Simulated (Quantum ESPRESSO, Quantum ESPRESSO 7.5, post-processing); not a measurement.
# Al(100), 5 layers: cutoff convergence

Wanted: the cheapest sound input for Al(100), 5 layers, from a series that sets result against time.

Program: Quantum ESPRESSO 7.5. Level of theory: plane-wave DFT, PBE, PseudoDojo norm-conserving pseudopotentials. Results are calculated unless marked as measured.

Report form: the programs' logs are mostly left out.

## Step 1: Starting point

The cell holds 5 atoms: 5 Al. Its edges and angles: a = 2.864 Å, b = 2.864 Å, c = 24.100 Å, α = 90.0°, β = 90.0°, γ = 90.0°. It derives from Al. Vacuum lies along c.

## Step 2: SCF with pw.x: ecutwfc 48 Ry, ecutrho 192 Ry

The first run is the reference of the series.

File c0.in:

```
&control
  prefix = 'c0'
  outdir = './out'
  pseudo_dir = './pseudo'
  calculation = 'scf'
  tprnfor = .true.
/
&system
  ibrav = 0
  nat = 5
  ntyp = 1
  ecutwfc = 48
  ecutrho = 192
  occupations = 'smearing'
  smearing = 'mv'
  degauss = 0.02
  assume_isolated = 'esm'
  esm_bc = 'bc1'
/
&electrons
  conv_thr = 1e-07
  mixing_beta = 0.4
  electron_maxstep = 120
  mixing_mode = 'local-TF'
/
ATOMIC_SPECIES
  Al  26.9815  Al.dojo-sr-pbe-0.4.1-standard.upf
CELL_PARAMETERS angstrom
  2.86378246380552 0.00000000000000 0.00000000000000
  0.00000000000000 2.86378246380552 0.00000000000000
  0.00000000000000 0.00000000000000 24.10000000000000
ATOMIC_POSITIONS crystal
  Al  0.000000000000 0.000000000000 -0.168049792531
  Al  0.500000000000 0.500000000000 -0.084024896266
  Al  0.000000000000 0.000000000000 0.000000000000
  Al  0.500000000000 0.500000000000 0.084024896266
  Al  0.000000000000 0.000000000000 0.168049792531
K_POINTS automatic
  8 8 1 0 0 0
```

Launch:

```
OMP_NUM_THREADS=1 mpirun -n 4 pw.x -nk 4 -in c0.in > c0.out
```

Wall time 13 s (4 MPI ranks of AMD EPYC 9R45, shared host); peak memory 0.39 GiB; 52 s of CPU time.

Read from the output:

| Item | Value |
| --- | --- |
| free energy | -314.3422 eV |
| Fermi energy | -4.201 eV |
| vacuum line at the lower end of the cell, over the Fermi level | 4.201 eV |
| vacuum line at the upper end of the cell, over the Fermi level | 4.201 eV |

The potential energy, planar mean oscillates, so the rows of the table below give means over windows of 2.01 Å about each position, cut where the curve ends. Its maxima inside the range that stand out by 2 % of the span (Å: eV): -3.0: -2.08, -1.0: -2.07, 1.0: -2.07, 3.0: -2.08. Its minima: -4.0: -12.3, -2.0: -12.5, 0.0: -12.4, 2.0: -12.5, 4.0: -12.3.

Electrostatic potential energy of an electron; zero at the Fermi level. Table of potential energy, planar mean by z; means over each step:

```csv
z (Å),"potential energy, planar mean (eV)"
-11.05,4.20
-9.04,4.20
-7.03,4.13
-5.02,-2.03
-3.01,-6.87
-1.00,-6.88
1.01,-6.88
3.02,-6.87
5.03,-1.87
7.04,4.14
9.05,4.20
11.06,4.20
```

The program's own clock; routines nest. Time by routine:

```
  routine  wall time (s)  calls
    PWSCF          12.54      1
electrons          11.21      1
  c_bands            6.9     30
  cegterg           4.84    120
    h_psi           4.62    803
     fftw           3.68  10042
 vloc_psi            3.5    803
  mix_rho            2.7     30
     ffts           1.29   2655
 init_run            1.2      1
 sum_band           0.83     30
   hinit0           0.69      1
      fft           0.61    320
 v_of_rho           0.59     31
```

The vacuum levels are read from the outermost 0.7 Å of the cell on either side.

The run needed 30 iterations to bring the estimated error under 1e-07 Ry; the largest force on any atom, held or free, is 0.02 eV/Å.

Inside the slab this potential holds the local part of the pseudopotentials, which can be repulsive at the nuclei; only its value in the vacuum has a meaning of its own.

## Step 3: Self-consistent run: ecutwfc 40 Ry, ecutrho 160 Ry

c1.in is the input of step 2 with these lines changed:

```diff
@@ -1,3 +1,3 @@
 &control
-  prefix = 'c0'
+  prefix = 'c1'
   outdir = './out'
@@ -11,4 +11,4 @@
   ntyp = 1
-  ecutwfc = 48
-  ecutrho = 192
+  ecutwfc = 40
+  ecutrho = 160
   occupations = 'smearing'
```

Launch:

```
OMP_NUM_THREADS=1 mpirun -n 4 pw.x -nk 4 -in c1.in > c1.out
```

It took 7.7 s on 4 MPI ranks; peak memory 0.34 GiB; 30 s of CPU time.

Numbers from this step:

```
free energy                                                    : -314.3416 eV
Fermi energy                                                   : -4.200 eV
vacuum line at the lower end of the cell, over the Fermi level : 4.200 eV
vacuum line at the upper end of the cell, over the Fermi level : 4.200 eV
```

The program's own clock; routines nest. Time by routine:

```
  routine  wall time (s)  calls
    PWSCF           7.05      1
electrons           5.65      1
  c_bands           3.92     18
    h_psi           2.88    629
  cegterg            2.8     72
     fftw           2.35   6944
 vloc_psi           2.29    629
 init_run           1.28      1
  mix_rho           0.96     18
   hinit0           0.75      1
      fft           0.58    200
  wfcinit           0.48      1
     ffts           0.47   1143
 sum_band           0.39     18
```

Counted from each run's own zero (the Fermi level), the vacuum level differs from the first run's by -1 meV.

## Step 4: Ground state: ecutwfc 32 Ry, ecutrho 128 Ry

c2.in is the input of step 3 with these lines changed:

```diff
@@ -1,3 +1,3 @@
 &control
-  prefix = 'c1'
+  prefix = 'c2'
   outdir = './out'
@@ -11,4 +11,4 @@
   ntyp = 1
-  ecutwfc = 40
-  ecutrho = 160
+  ecutwfc = 32
+  ecutrho = 128
   occupations = 'smearing'
```

Launch:

```
OMP_NUM_THREADS=1 mpirun -n 4 pw.x -nk 4 -in c2.in > c2.out
```

Wall time 5.7 s (4 MPI ranks); peak memory 0.29 GiB.

Read from the output:

| Quantity | Value |
| --- | --- |
| free energy | -314.3268 eV |
| Fermi energy | -4.199 eV |
| vacuum line at the lower end of the cell, over the Fermi level | 4.199 eV |
| vacuum line at the upper end of the cell, over the Fermi level | 4.199 eV |

The program's own clock; routines nest. Time by routine:

```csv
routine,wall time (s),calls
PWSCF,5.05,1
electrons,3.67,1
c_bands,2.36,24
h_psi,1.62,666
cegterg,1.49,96
init_run,1.3,1
vloc_psi,1.16,666
fftw,1.13,8364
hinit0,0.82,1
mix_rho,0.74,24
fft,0.62,260
wfcinit,0.45,1
ffts,0.25,1691
sum_band,0.24,24
```

Counted from each run's own zero (the Fermi level), the vacuum level differs from the first run's by -3 meV.

## Step 5: SCF with pw.x: ecutwfc 27 Ry, ecutrho 108 Ry

c3.in is the input of step 4 with these lines changed:

```diff
@@ -1,3 +1,3 @@
 &control
-  prefix = 'c2'
+  prefix = 'c3'
   outdir = './out'
@@ -11,4 +11,4 @@
   ntyp = 1
-  ecutwfc = 32
-  ecutrho = 128
+  ecutwfc = 27
+  ecutrho = 108
   occupations = 'smearing'
```

Launch:

```
OMP_NUM_THREADS=1 mpirun -n 4 pw.x -nk 4 -in c3.in > c3.out
```

Wall time 6.3 s (4 MPI ranks); peak memory 0.27 GiB; 24 s of CPU time.

Read from the output:

- free energy: -314.2725 eV
- Fermi energy: -4.198 eV
- vacuum line at the lower end of the cell, over the Fermi level: 4.198 eV
- vacuum line at the upper end of the cell, over the Fermi level: 4.198 eV

The program's own clock; routines nest. Time by routine:

```
  routine  wall time (s)  calls
    PWSCF           5.62      1
electrons           4.48      1
  c_bands           2.58     32
    h_psi           1.87    623
  cegterg           1.78    128
     fftw           1.57   9572
 vloc_psi           1.48    623
  mix_rho           1.21     32
 init_run           1.07      1
   hinit0            0.7      1
     ffts            0.6   2995
      fft           0.57    340
  wfcinit           0.35      1
 sum_band           0.35     32
```

Counted from each run's own zero (the Fermi level), the vacuum level differs from the first run's by -3 meV.

## Step 6: Ground state: ecutwfc 22 Ry, ecutrho 88 Ry

c4.in is the input of step 5 with these lines changed:

```diff
@@ -1,3 +1,3 @@
 &control
-  prefix = 'c3'
+  prefix = 'c4'
   outdir = './out'
@@ -11,4 +11,4 @@
   ntyp = 1
-  ecutwfc = 27
-  ecutrho = 108
+  ecutwfc = 22
+  ecutrho = 88
   occupations = 'smearing'
```

Launch:

```
OMP_NUM_THREADS=1 mpirun -n 4 pw.x -nk 4 -in c4.in > c4.out
```

Elapsed: 3.4 s, on 4 MPI ranks; peak memory 0.25 GiB; 13 s of CPU time.

Numbers from this step:

- free energy: -314.1664 eV
- Fermi energy: -4.192 eV
- vacuum line at the lower end of the cell, over the Fermi level: 4.192 eV
- vacuum line at the upper end of the cell, over the Fermi level: 4.192 eV

Counted from each run's own zero (the Fermi level), the vacuum level differs from the first run's by -9 meV.

## Step 7: SCF with pw.x: ecutwfc 18 Ry, ecutrho 72 Ry

c5.in is the input of step 6 with these lines changed:

```diff
@@ -1,3 +1,3 @@
 &control
-  prefix = 'c4'
+  prefix = 'c5'
   outdir = './out'
@@ -11,4 +11,4 @@
   ntyp = 1
-  ecutwfc = 22
-  ecutrho = 88
+  ecutwfc = 18
+  ecutrho = 72
   occupations = 'smearing'
```

Launch:

```
OMP_NUM_THREADS=1 mpirun -n 4 pw.x -nk 4 -in c5.in > c5.out
```

Wall time 2.2 s (4 MPI ranks); peak memory 0.23 GiB; 8.2 s of CPU time.

Read from the output:

| Quantity | Value |
| --- | --- |
| free energy | -314.0198 eV |
| Fermi energy | -4.184 eV |
| vacuum line at the lower end of the cell, over the Fermi level | 4.184 eV |
| vacuum line at the upper end of the cell, over the Fermi level | 4.184 eV |

Counted from each run's own zero (the Fermi level), the vacuum level differs from the first run's by -17 meV.

## Step 8: Ground state: ecutwfc 14 Ry, ecutrho 56 Ry

c6.in is the input of step 7 with these lines changed:

```diff
@@ -1,3 +1,3 @@
 &control
-  prefix = 'c5'
+  prefix = 'c6'
   outdir = './out'
@@ -11,4 +11,4 @@
   ntyp = 1
-  ecutwfc = 18
-  ecutrho = 72
+  ecutwfc = 14
+  ecutrho = 56
   occupations = 'smearing'
```

Launch:

```
OMP_NUM_THREADS=1 mpirun -n 4 pw.x -nk 4 -in c6.in > c6.out
```

Run time: 2.4 s. Hardware: 4 MPI ranks; peak memory 0.22 GiB; 8.9 s of CPU time.

This step gave:

```
free energy                                                    : -313.9106 eV
Fermi energy                                                   : -4.183 eV
vacuum line at the lower end of the cell, over the Fermi level : 4.183 eV
vacuum line at the upper end of the cell, over the Fermi level : 4.183 eV
```

Counted from each run's own zero (the Fermi level), the vacuum level differs from the first run's by -18 meV.

## Step 9: The series side by side

All levels:

```
                        level  vacuum level over the Fermi level (eV)  its change from the first (meV)  energy from the first (meV an atom)  SCF iterations  wall time (s)  peak memory (GiB)  CPU time (s)
ecutwfc 48 Ry, ecutrho 192 Ry                                   4.201                                0                                    0              30          13.19               0.39         51.98
ecutwfc 40 Ry, ecutrho 160 Ry                                     4.2                           -1.285                               0.1296              18           7.69               0.34         30.01
ecutwfc 32 Ry, ecutrho 128 Ry                                   4.199                           -2.523                                3.084              24           5.69               0.29            22
ecutwfc 27 Ry, ecutrho 108 Ry                                   4.198                           -3.497                                13.95              32           6.26               0.27         24.29
 ecutwfc 22 Ry, ecutrho 88 Ry                                   4.192                           -8.803                                35.17              19           3.37               0.25         12.72
 ecutwfc 18 Ry, ecutrho 72 Ry                                   4.184                            -16.7                                64.48              22           2.24               0.23          8.19
 ecutwfc 14 Ry, ecutrho 56 Ry                                   4.183                           -18.17                                86.33              17            2.4               0.22          8.86
```

## Step 10: Results

```
vacuum level over the Fermi level, ecutwfc 48 Ry, ecutrho 192 Ry                                                   : 4.201 eV
cheapest step of the main series that, with all steps before it, keeps the vacuum level within 20 meV of the first : ecutwfc 18 Ry, ecutrho 72 Ry: -17 meV, 8.2 s of CPU time against 52 s
setting with the largest shift of the level                                                                        : ecutwfc 14 Ry, ecutrho 56 Ry: -18 meV
```

In words: The cheapest step of the main series that, with all steps before it, keeps the vacuum level within 20 meV of the first is ecutwfc 18 Ry, ecutrho 72 Ry: -17 meV, 8.2 s of CPU time against 52 s. Over the series the energy moves by up to 86.3 meV an atom and the vacuum level by up to 18 meV. The times come from a shared host and are rough. Peak memory is sampled during the run and can miss the peak. The geometry is as built, not relaxed.

[Logs are printed without paths, hosts, clocks, repeated set-up lines and the standing remarks that a program may print on its own settings, such as how far it seeks lower states.]

[Hosts, paths, dates, database ids (printed as entryN), source tags and the programs' standing remarks are cut or masked in the printed files.]

[Maps of the electrostatic potential energy from the unnamed code leave out the sawtooth potential of an applied field or a dipole correction, so their vacuum need not be flat; planar profiles and work functions include it.]
